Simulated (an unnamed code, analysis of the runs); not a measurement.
# linear Y chain: one bond drawn out, part 2 of 3

How fast does the current decay across a gap in a linear Y chain?

unnamed code; DFT revPBE, plane waves, PAW; relaxation of a chain's period (the session's first sound run).

So far, conductance of the junction (G₀): step 4 (transmission, stretch of the bond -0.2 Å, k-mesh 1×1×4) 1.06; step 5 (stretch of the bond 0.3 Å) 0.701.

In doubt: warnings of the run leave room for a lower electronic state (steps 9, 11), so energies may not be the lowest and differences between runs may mislead.

## Step 6: Conductance and thermopower from T(E)

This step: Landauer integrals over the computed T(E), interpolated linearly between its energies (analysis of the runs above).

Conductance and thermopower are moments of T(E) over the thermal window; sliding the window along E stands for a gate that leaves T(E) rigid.

This step gave:

- conductance at 300 K, interpolated from T(E): 0.7019 G₀
- thermopower at 300 K: -3.758 μV/K
- Lorenz number over L0: 1.051
- spin polarisation of the transmission: 18.53 %

T(E) held rigid; rough near sharp steps of T(E). The conductance at 300 K by shift of the leads' level:

| shift of the leads' level (eV) | conductance at 300 K (G₀) |
| --- | --- |
| -1.65 | 0.394 |
| -1.55 | 0.550 |
| -1.45 | 0.727 |
| -1.40 | 0.798 |
| -1.30 | 0.917 |
| -1.20 | 0.924 |
| -1.10 | 0.865 |
| -1.05 | 0.847 |
| -0.95 | 0.845 |
| -0.85 | 0.840 |
| -0.75 | 0.803 |
| -0.65 | 0.757 |
| -0.60 | 0.729 |
| -0.50 | 0.664 |
| -0.40 | 0.623 |
| -0.30 | 0.739 |
| -0.20 | 0.819 |
| -0.15 | 0.779 |
| -0.05 | 0.698 |
| 0.05 | 0.733 |
| 0.15 | 0.845 |
| 0.20 | 1.02 |
| 0.30 | 1.99 |
| 0.40 | 2.36 |
| 0.50 | 2.62 |
| 0.60 | 2.68 |
| 0.65 | 2.73 |
| 0.75 | 3.39 |
| 0.85 | 3.47 |
| 0.95 | 3.31 |
| 1.05 | 3.08 |
| 1.10 | 2.68 |
| 1.20 | 1.97 |
| 1.30 | 1.77 |
| 1.40 | 1.12 |
| 1.45 | 0.948 |
| 1.55 | 0.779 |
| 1.65 | 0.548 |

T(E) held rigid; rough near sharp steps of T(E). The thermopower at 300 K by shift of the leads' level:

shift of the leads' level (eV), thermopower at 300 K (μV/K) and a bar from the least value:
```
    -1.65      -11.6 ###########
    -1.55      -25.5 ######
    -1.45      -15.1 ##########
    -1.40      -12.8 ###########
    -1.30       -5.7 ##############
    -1.20        3.4 #################
    -1.10        4.0 #################
    -1.05        2.0 #################
    -0.95       -0.5 ################
    -0.85        2.0 ################
    -0.75        3.9 #################
    -0.65        5.1 ##################
    -0.60        6.0 ##################
    -0.50        6.2 ##################
    -0.40        0.1 ################
    -0.30      -17.6 #########
    -0.20        4.1 #################
    -0.15        7.7 ###################
    -0.05        3.1 #################
     0.05       -7.7 #############
     0.15      -20.3 ########
     0.20      -42.0 
     0.30      -29.5 #####
     0.40       -7.4 #############
     0.50       -6.8 #############
     0.60        1.0 ################
     0.65       -9.9 ############
     0.75       -9.0 ############
     0.85        0.5 ################
     0.95        2.7 #################
     1.05       12.0 ####################
     1.10       25.6 #########################
     1.20       14.6 #####################
     1.30        8.6 ###################
     1.40       38.0 ##############################
     1.45       15.1 #####################
     1.55       22.6 ########################
     1.65       21.6 ########################
```

The two levels move by half the bias each and T(E) is held rigid. The current from the zero-bias T(E) by bias:

| bias (V) | current from the zero-bias T(E) (μA) |
| --- | --- |
| 0.000 | 0 |
| 0.100 | 5.47 |
| 0.200 | 11.2 |
| 0.300 | 17.2 |
| 0.400 | 23.9 |
| 0.500 | 31.7 |
| 0.600 | 41.5 |
| 0.700 | 52.5 |
| 0.800 | 63.9 |
| 0.900 | 75.7 |
| 1.000 | 88.1 |
| 1.100 | 101 |
| 1.200 | 114 |
| 1.300 | 128 |
| 1.400 | 142 |
| 1.500 | 157 |
| 1.600 | 174 |
| 1.700 | 191 |
| 1.800 | 207 |
| 1.900 | 223 |
| 2.000 | 239 |

By hand, Mott's formula: S = −(π²k²T/3e) d ln T/dE, and π²k²T/3e = 7.33 μV/K × eV at 300 K. The computed T is 1.36 at -0.075 eV and 1.48 at +0.065 eV (both spins added), so d ln T/dE ≈ 0.619 per eV and S ≈ -4.54 μV/K, against -3.76 from the integrals.

The thermopower is -3.76 μV/K. The Lorenz ratio is 1.05, where the Wiedemann-Franz law gives 1. Moving the level by up to 0.1 eV either way gives -11 to 8.4 μV/K.

## Step 7: Transmission between the leads, stretch of the bond 0.7 Å, k-mesh 1×1×4

This step: DFT revPBE, plane waves, PAW; transmission of a junction in a chain (unnamed code).

The bond is now opened by 0.7 Å, the other bonds kept.

The cell differs from the one that the last finished run ended in (c 39.177 → 39.577 Å).

File input.yaml:

```yaml
crystal:
  lattice:
    - [7.5, 0.0, 0.0]
    - [0.0, 7.5, 0.0]
    - [0.0, 0.0, 39.5769051528]
  atoms:
    - { symbol: "Y", position: [0.5, 0.5, 0.0], spin: 0.85 }
    - { symbol: "Y", position: [0.5, 0.5, 0.08185941], spin: 0.85 }
    - { symbol: "Y", position: [0.5, 0.5, 0.16371882], spin: 0.85 }
    - { symbol: "Y", position: [0.5, 0.5, 0.245578229], spin: 0.85 }
    - { symbol: "Y", position: [0.5, 0.5, 0.327437639], spin: 0.85 }
    - { symbol: "Y", position: [0.5, 0.5, 0.409297049], spin: 0.85 }
    - { symbol: "Y", position: [0.5, 0.5, 0.508843541], spin: 0.85 }
    - { symbol: "Y", position: [0.5, 0.5, 0.590702951], spin: 0.85 }
    - { symbol: "Y", position: [0.5, 0.5, 0.672562361], spin: 0.85 }
    - { symbol: "Y", position: [0.5, 0.5, 0.754421771], spin: 0.85 }
    - { symbol: "Y", position: [0.5, 0.5, 0.83628118], spin: 0.85 }
    - { symbol: "Y", position: [0.5, 0.5, 0.91814059], spin: 0.85 }
magnetization:
  spin_polarized: true
kpoints:
  mp_grid: { grid: [1, 1, 4] }
scf:
  occupations: { method: fermi_dirac, width: 0.05 }
hamiltonian:
  xc: revpbe
output:
  transmission:
    e_range: [-2, 2]
    de: 0.035
    kmesh: [1, 1]
    reduced_basis: true
    leads: [[11, 0]]
  dos: { projected: true, e_range: [-4, 3] }
  write_potential: true
  write_density: true
  volumetric_format: npy
```

Run with:

```
$ dft run input.yaml --threads 4 --pin off --max-ram 8192MiB --backend cpu --events-out ev --progress --plain --runs-dir out
```

The job ended after 1.9 min (4 threads of Intel Xeon Gold 6455B (Sapphire Rapids), shared host; peak memory 4.2 GiB; 7.1 min of CPU time).

Table of transmission by energy, zero at the Fermi level:

| energy (eV) | spin up | spin down |
| --- | --- | --- |
| -2.00 | 0.147 | 3.5e-4 |
| -1.90 | 0.384 | 0.0133 |
| -1.79 | 0.848 | 0.622 |
| -1.69 | 0.267 | 0.514 |
| -1.58 | 0.182 | 0.926 |
| -1.48 | 0.221 | 0.866 |
| -1.37 | 0.395 | 0.903 |
| -1.23 | 0.890 | 0.837 |
| -1.12 | 0.978 | 0.841 |
| -1.02 | 0.905 | 0.919 |
| -0.92 | 0.871 | 0.908 |
| -0.81 | 0.852 | 0.613 |
| -0.70 | 0.852 | 0.400 |
| -0.60 | 0.907 | 0.373 |
| -0.49 | 0.990 | 0.565 |
| -0.39 | 0.866 | 0.936 |
| -0.28 | 1.45 | 0.529 |
| -0.18 | 0.446 | 0.324 |
| -0.07 | 0.366 | 0.185 |
| -0.01 | 0.378 | 0.259 |
| 0.07 | 0.459 | 0.411 |
| 0.17 | 0.950 | 0.916 |
| 0.28 | 2.08 | 1.10 |
| 0.31 | 3.02 | 1.76 |
| 0.38 | 2.36 | 2.20 |
| 0.41 | 3.16 | 2.59 |
| 0.48 | 2.16 | 3.15 |
| 0.56 | 2.10 | 2.54 |
| 0.59 | 1.32 | 1.88 |
| 0.69 | 1.43 | 2.13 |
| 0.80 | 1.85 | 3.59 |
| 0.91 | 2.99 | 2.72 |
| 0.97 | 2.24 | 2.62 |
| 1.01 | 1.96 | 2.67 |
| 1.11 | 0.709 | 1.85 |
| 1.22 | 0.574 | 2.03 |
| 1.36 | 0.00298 | 1.01 |
| 1.47 | 0.0382 | 0.723 |
| 1.57 | 0.0180 | 1.66 |
| 1.68 | 0.0126 | 0.990 |
| 1.78 | 0.0173 | 0.635 |
| 1.89 | 0 | 0.359 |
| 1.99 | 0 | 0.972 |

The conductance is 0.343 G₀, with 4 spin-up and 1 spin-down channels open in the lead. The conductance is 0.49 times that of the last run that gave one. The lead's Hamiltonian steps by 582.5 meV, which the program calls too much for a lead. The largest term of the program's error estimate is 377 %.

## Step 8: Transmission between the leads, stretch of the bond 1.2 Å, k-mesh 1×1×3

The bond is now opened by 1.2 Å, the other bonds kept.

The cell differs from the one that the last finished run ended in (c 39.577 → 40.077 Å).

input.yaml, the sections that differ from step 7:

```yaml
crystal:
  lattice:
    - [7.5, 0.0, 0.0]
    - [0.0, 7.5, 0.0]
    - [0.0, 0.0, 40.0769051528]
  atoms:
    - { symbol: "Y", position: [0.5, 0.5, 0.0], spin: 0.85 }
    - { symbol: "Y", position: [0.5, 0.5, 0.080838131], spin: 0.85 }
    - { symbol: "Y", position: [0.5, 0.5, 0.161676261], spin: 0.85 }
    - { symbol: "Y", position: [0.5, 0.5, 0.242514392], spin: 0.85 }
    - { symbol: "Y", position: [0.5, 0.5, 0.323352523], spin: 0.85 }
    - { symbol: "Y", position: [0.5, 0.5, 0.404190653], spin: 0.85 }
    - { symbol: "Y", position: [0.5, 0.5, 0.514971216], spin: 0.85 }
    - { symbol: "Y", position: [0.5, 0.5, 0.595809347], spin: 0.85 }
    - { symbol: "Y", position: [0.5, 0.5, 0.676647477], spin: 0.85 }
    - { symbol: "Y", position: [0.5, 0.5, 0.757485608], spin: 0.85 }
    - { symbol: "Y", position: [0.5, 0.5, 0.838323739], spin: 0.85 }
    - { symbol: "Y", position: [0.5, 0.5, 0.919161869], spin: 0.85 }
kpoints:
  mp_grid: { grid: [1, 1, 3] }
# magnetization, scf, hamiltonian, output: as in step 7
```

The job ended after 1.8 min (4 threads; peak memory 3.8 GiB; 6.2 min of CPU time).

Table of transmission by energy, zero at the Fermi level:

| energy (eV) | spin up | spin down |
| --- | --- | --- |
| -2.000 | 0.347 | 8.1e-5 |
| -1.895 | 0.754 | 0.00179 |
| -1.860 | 0.978 | 0.00591 |
| -1.790 | 0.397 | 0.117 |
| -1.685 | 0.124 | 0.864 |
| -1.615 | 0.0942 | 0.842 |
| -1.510 | 0.0999 | 0.621 |
| -1.405 | 0.161 | 0.746 |
| -1.300 | 0.347 | 0.955 |
| -1.195 | 0.714 | 0.935 |
| -1.090 | 0.952 | 0.905 |
| -0.985 | 0.988 | 0.974 |
| -0.915 | 0.987 | 0.952 |
| -0.810 | 0.966 | 0.658 |
| -0.705 | 0.955 | 0.463 |
| -0.600 | 0.987 | 0.517 |
| -0.495 | 0.971 | 0.899 |
| -0.390 | 0.869 | 0.560 |
| -0.355 | 1.33 | 0.387 |
| -0.285 | 0.961 | 0.213 |
| -0.215 | 0.333 | 0.158 |
| -0.110 | 0.268 | 0.0487 |
| -0.005 | 0.289 | 0.139 |
| 0.100 | 0.449 | 0.343 |
| 0.205 | 1.00 | 0.924 |
| 0.310 | 1.79 | 1.10 |
| 0.345 | 3.38 | 1.26 |
| 0.415 | 2.87 | 1.39 |
| 0.485 | 1.82 | 2.00 |
| 0.590 | 0.990 | 1.28 |
| 0.695 | 1.20 | 2.02 |
| 0.800 | 1.17 | 1.78 |
| 0.870 | 1.42 | 3.48 |
| 0.905 | 1.23 | 2.27 |
| 0.975 | 1.67 | 1.51 |
| 1.010 | 1.05 | 1.50 |
| 1.045 | 1.30 | 2.59 |
| 1.115 | 0.623 | 0.882 |
| 1.185 | 0.519 | 0.982 |
| 1.290 | 0.125 | 1.04 |
| 1.395 | 0.00292 | 0.819 |
| 1.500 | 0.0103 | 0.790 |
| 1.605 | 0.00583 | 0.993 |
| 1.710 | 0.00495 | 0.733 |
| 1.815 | 0 | 0.429 |
| 1.885 | 0 | 0.536 |

The conductance is 0.232 G₀, with 4 spin-up and 1 spin-down channels open in the lead. The conductance is 0.68 times that of the last run that gave one. The lead's Hamiltonian steps by 579.3 meV, which the program calls too much for a lead. The largest term of the program's error estimate is 457 %.

## Step 9: Transmission, stretch of the bond 1.8 Å, k-mesh 1×1×3

The bond is now opened by 1.8 Å, the other bonds kept.

The cell differs from the one that the last finished run ended in (c 40.077 → 40.677 Å).

File input.yaml:

```yaml
crystal:
  lattice:
    - [7.5, 0.0, 0.0]
    - [0.0, 7.5, 0.0]
    - [0.0, 0.0, 40.6769051528]
  atoms:
    - { symbol: "Y", position: [0.5, 0.5, 0.0], spin: 0.85 }
    - { symbol: "Y", position: [0.5, 0.5, 0.079645737], spin: 0.85 }
    - { symbol: "Y", position: [0.5, 0.5, 0.159291474], spin: 0.85 }
    - { symbol: "Y", position: [0.5, 0.5, 0.238937211], spin: 0.85 }
    - { symbol: "Y", position: [0.5, 0.5, 0.318582949], spin: 0.85 }
    - { symbol: "Y", position: [0.5, 0.5, 0.398228686], spin: 0.85 }
    - { symbol: "Y", position: [0.5, 0.5, 0.522125577], spin: 0.85 }
    - { symbol: "Y", position: [0.5, 0.5, 0.601771314], spin: 0.85 }
    - { symbol: "Y", position: [0.5, 0.5, 0.681417051], spin: 0.85 }
    - { symbol: "Y", position: [0.5, 0.5, 0.761062789], spin: 0.85 }
    - { symbol: "Y", position: [0.5, 0.5, 0.840708526], spin: 0.85 }
    - { symbol: "Y", position: [0.5, 0.5, 0.920354263], spin: 0.85 }
magnetization:
  spin_polarized: true
kpoints:
  mp_grid: { grid: [1, 1, 3] }
scf:
  occupations: { method: fermi_dirac, width: 0.05 }
hamiltonian:
  xc: revpbe
output:
  transmission:
    e_range: [-2, 2]
    de: 0.035
    kmesh: [1, 1]
    reduced_basis: true
    leads: [[11, 0]]
  dos: { projected: true, e_range: [-4, 3] }
  write_potential: true
  write_density: true
  volumetric_format: npy
  elf: true
```

Elapsed: 2 min, on 4 threads; peak memory 3.8 GiB; 7 min of CPU time.

The conductance is 0.125 G₀, with 4 spin-up and 1 spin-down channels open in the lead. The conductance is 0.54 times that of the last run that gave one. The lead's Hamiltonian steps by 575.9 meV, which the program calls too much for a lead. The largest term of the program's error estimate is 486 %.

## Step 10: Conductance and thermopower from T(E)

This step: Landauer integrals over the computed T(E), interpolated linearly between its energies (analysis of the runs above).

Numbers from this step:

| Quantity | Value |
| --- | --- |
| conductance at 300 K, interpolated from T(E) | 0.1263 G₀ |
| thermopower at 300 K | -35.29 μV/K |
| Lorenz number over L0 | 1.229 |
| spin polarisation of the transmission | 46.56 % |

T(E) held rigid; rough near sharp steps of T(E). Table of conductance at 300 K by shift of the leads' level:

shift of the leads' level (eV), conductance at 300 K (G₀) and a bar:
```
     -1.6       0.25 ###
     -1.4       0.21 ##
     -1.2       0.60 ##########
     -1.0       0.83 ################
     -0.8       0.89 #################
     -0.6       0.88 #################
     -0.4       0.36 #####
     -0.2       0.13 
      0.0       0.13 
      0.2       0.63 ###########
      0.4       1.47 ##############################
      0.6       1.14 #######################
      0.8       1.10 ######################
      1.0       1.17 #######################
      1.2       0.65 ############
      1.4       0.49 ########
      1.6       0.46 #######
```

T(E) held rigid; rough near sharp steps of T(E). Table of thermopower at 300 K by shift of the leads' level:

| shift of the leads' level (eV) | thermopower at 300 K (μV/K) |
| --- | --- |
| -1.6 | 34.5 |
| -1.4 | -41.0 |
| -1.2 | -19.2 |
| -1.0 | -11.0 |
| -0.8 | 6.20 |
| -0.6 | 1.37 |
| -0.4 | 49.0 |
| -0.2 | 15.6 |
| 0.0 | -35.3 |
| 0.2 | -60.5 |
| 0.4 | 12.8 |
| 0.6 | -7.59 |
| 0.8 | -9.05 |
| 1.0 | 22.6 |
| 1.2 | 3.90 |
| 1.4 | 12.5 |
| 1.6 | 21.3 |

The two levels move by half the bias each and T(E) is held rigid. The current from the zero-bias T(E) by bias:

| bias (V) | current from the zero-bias T(E) (μA) |
| --- | --- |
| 0.000 | 0 |
| 0.100 | 1.01 |
| 0.200 | 2.21 |
| 0.300 | 3.89 |
| 0.400 | 6.35 |
| 0.500 | 9.89 |
| 0.600 | 14.7 |
| 0.700 | 20.9 |
| 0.800 | 28.0 |
| 0.900 | 35.0 |
| 1.000 | 42.4 |
| 1.100 | 50.2 |
| 1.200 | 57.9 |
| 1.300 | 66.0 |
| 1.400 | 74.3 |
| 1.500 | 82.0 |
| 1.600 | 89.6 |
| 1.700 | 97.6 |
| 1.800 | 106 |
| 1.900 | 115 |
| 2.000 | 123 |

The thermopower is -35.3 μV/K. The Lorenz ratio is 1.23, where the Wiedemann-Franz law gives 1. Moving the level by up to 0.1 eV either way gives -67 to 15 μV/K.

## Step 11: Transmission between the leads, stretch of the bond 2.5 Å, k-mesh 1×1×3

This step: DFT revPBE, plane waves, PAW; transmission of a junction in a chain (unnamed code).

The bond is now opened by 2.5 Å, the other bonds kept.

The cell differs from the one that the last finished run ended in (c 40.677 → 41.377 Å).

File input.yaml:

```yaml
crystal:
  lattice:
    - [7.5, 0.0, 0.0]
    - [0.0, 7.5, 0.0]
    - [0.0, 0.0, 41.3769051528]
  atoms:
    - { symbol: "Y", position: [0.5, 0.5, 0.0], spin: 0.85 }
    - { symbol: "Y", position: [0.5, 0.5, 0.078298318], spin: 0.85 }
    - { symbol: "Y", position: [0.5, 0.5, 0.156596637], spin: 0.85 }
    - { symbol: "Y", position: [0.5, 0.5, 0.234894955], spin: 0.85 }
    - { symbol: "Y", position: [0.5, 0.5, 0.313193274], spin: 0.85 }
    - { symbol: "Y", position: [0.5, 0.5, 0.391491592], spin: 0.85 }
    - { symbol: "Y", position: [0.5, 0.5, 0.530210089], spin: 0.85 }
    - { symbol: "Y", position: [0.5, 0.5, 0.608508408], spin: 0.85 }
    - { symbol: "Y", position: [0.5, 0.5, 0.686806726], spin: 0.85 }
    - { symbol: "Y", position: [0.5, 0.5, 0.765105045], spin: 0.85 }
    - { symbol: "Y", position: [0.5, 0.5, 0.843403363], spin: 0.85 }
    - { symbol: "Y", position: [0.5, 0.5, 0.921701682], spin: 0.85 }
magnetization:
  spin_polarized: true
kpoints:
  mp_grid: { grid: [1, 1, 3] }
scf:
  occupations: { method: fermi_dirac, width: 0.05 }
hamiltonian:
  xc: revpbe
output:
  transmission:
    e_range: [-2, 2]
    de: 0.035
    kmesh: [1, 1]
    reduced_basis: true
    leads: [[11, 0]]
  dos: { projected: true, e_range: [-4, 3] }
  write_potential: true
  write_density: true
  volumetric_format: npy
```

The job ended after 1.7 min (4 threads; peak memory 3.9 GiB).

The conductance is 0.0514 G₀, with 4 spin-up and 1 spin-down channels open in the lead. The conductance is 0.41 times that of the last run that gave one. The lead's Hamiltonian steps by 573.6 meV, which the program calls too much for a lead. The largest term of the program's error estimate is 480 %.

## Step 12: The open system, stretch of the bond 3.3 Å, k-mesh 1×1×3

The bond is now opened by 3.3 Å, the other bonds kept.

The cell differs from the one that the last finished run ended in (c 41.377 → 42.177 Å).

input.yaml, the sections that differ from step 11:

```yaml
crystal:
  lattice:
    - [7.5, 0.0, 0.0]
    - [0.0, 7.5, 0.0]
    - [0.0, 0.0, 42.1769051528]
  atoms:
    - { symbol: "Y", position: [0.5, 0.5, 0.0], spin: 0.85 }
    - { symbol: "Y", position: [0.5, 0.5, 0.076813177], spin: 0.85 }
    - { symbol: "Y", position: [0.5, 0.5, 0.153626355], spin: 0.85 }
    - { symbol: "Y", position: [0.5, 0.5, 0.230439532], spin: 0.85 }
    - { symbol: "Y", position: [0.5, 0.5, 0.307252709], spin: 0.85 }
    - { symbol: "Y", position: [0.5, 0.5, 0.384065887], spin: 0.85 }
    - { symbol: "Y", position: [0.5, 0.5, 0.539120936], spin: 0.85 }
    - { symbol: "Y", position: [0.5, 0.5, 0.615934113], spin: 0.85 }
    - { symbol: "Y", position: [0.5, 0.5, 0.692747291], spin: 0.85 }
    - { symbol: "Y", position: [0.5, 0.5, 0.769560468], spin: 0.85 }
    - { symbol: "Y", position: [0.5, 0.5, 0.846373645], spin: 0.85 }
    - { symbol: "Y", position: [0.5, 0.5, 0.923186823], spin: 0.85 }
# magnetization, kpoints, scf, hamiltonian, output: as in step 11
```

Elapsed: 3 min, on 4 threads; peak memory 4.3 GiB.

The conductance is 0.105 G₀, with 4 spin-up and 1 spin-down channels open in the lead. The conductance is 2.0 times that of the last run that gave one. The lead's Hamiltonian steps by 180.7 meV, which the program calls too much for a lead. The largest term of the program's error estimate is 231 %.

## Step 13: Transmission between the leads, stretch of the bond 4.2 Å, k-mesh 1×1×3

The bond is now opened by 4.2 Å, the other bonds kept.

The cell differs from the one that the last finished run ended in (c 42.177 → 43.077 Å).

input.yaml, the sections that differ from step 12:

```yaml
crystal:
  lattice:
    - [7.5, 0.0, 0.0]
    - [0.0, 7.5, 0.0]
    - [0.0, 0.0, 43.0769051528]
  atoms:
    - { symbol: "Y", position: [0.5, 0.5, 0.0], spin: 0.85 }
    - { symbol: "Y", position: [0.5, 0.5, 0.07520833], spin: 0.85 }
    - { symbol: "Y", position: [0.5, 0.5, 0.15041666], spin: 0.85 }
    - { symbol: "Y", position: [0.5, 0.5, 0.22562499], spin: 0.85 }
    - { symbol: "Y", position: [0.5, 0.5, 0.30083332], spin: 0.85 }
    - { symbol: "Y", position: [0.5, 0.5, 0.37604165], spin: 0.85 }
    - { symbol: "Y", position: [0.5, 0.5, 0.54875002], spin: 0.85 }
    - { symbol: "Y", position: [0.5, 0.5, 0.62395835], spin: 0.85 }
    - { symbol: "Y", position: [0.5, 0.5, 0.69916668], spin: 0.85 }
    - { symbol: "Y", position: [0.5, 0.5, 0.77437501], spin: 0.85 }
    - { symbol: "Y", position: [0.5, 0.5, 0.84958334], spin: 0.85 }
    - { symbol: "Y", position: [0.5, 0.5, 0.92479167], spin: 0.85 }
# magnetization, kpoints, scf, hamiltonian, output: as in step 12
```

The job ended after 2.9 min (4 threads; peak memory 4.4 GiB).

The transmission by energy, zero at the Fermi level:

| energy (eV) | spin up | spin down |
| --- | --- | --- |
| -2.000 | 1.4e-4 | 0 |
| -1.790 | 1.9e-4 | 1.4e-5 |
| -1.615 | 4.1e-4 | 1.9e-4 |
| -1.405 | 0.00164 | 0.00597 |
| -1.195 | 0.00836 | 0.0379 |
| -0.985 | 0.0141 | 0.0216 |
| -0.810 | 0.00805 | 0.0373 |
| -0.600 | 0.00512 | 0.149 |
| -0.495 | 0.185 | 0.116 |
| -0.390 | 0.00632 | 0.0443 |
| -0.215 | 0.0140 | 0.0102 |
| -0.005 | 0.0408 | 0.00426 |
| 0.205 | 0.158 | 0.00418 |
| 0.345 | 0.190 | 0.00556 |
| 0.415 | 0.134 | 0.00740 |
| 0.590 | 0.0826 | 0.0261 |
| 0.800 | 0.156 | 0.266 |
| 0.835 | 0.291 | 0.312 |
| 1.010 | 0.0479 | 0.535 |
| 1.185 | 0.283 | 0.156 |
| 1.395 | 0.991 | 0.200 |
| 1.430 | 0.994 | 0.240 |
| 1.605 | 0 | 0.428 |
| 1.815 | 0 | 0.351 |
| 1.885 | 0 | 0.567 |

The conductance is 0.0249 G₀, with 4 spin-up and 1 spin-down channels open in the lead. The conductance is 0.24 times that of the last run that gave one. The lead's Hamiltonian steps by 183.2 meV, which the program calls too much for a lead. The largest term of the program's error estimate is 264 %.

(Continued in part 3 of 3.)

[Logs are printed without paths, hosts, clocks, repeated set-up lines and the standing remarks that a program may print on its own settings, such as how far it seeks lower states.]

[Hosts, paths, dates, database ids (printed as entryN), source tags and the programs' standing remarks are cut or masked in the printed files.]
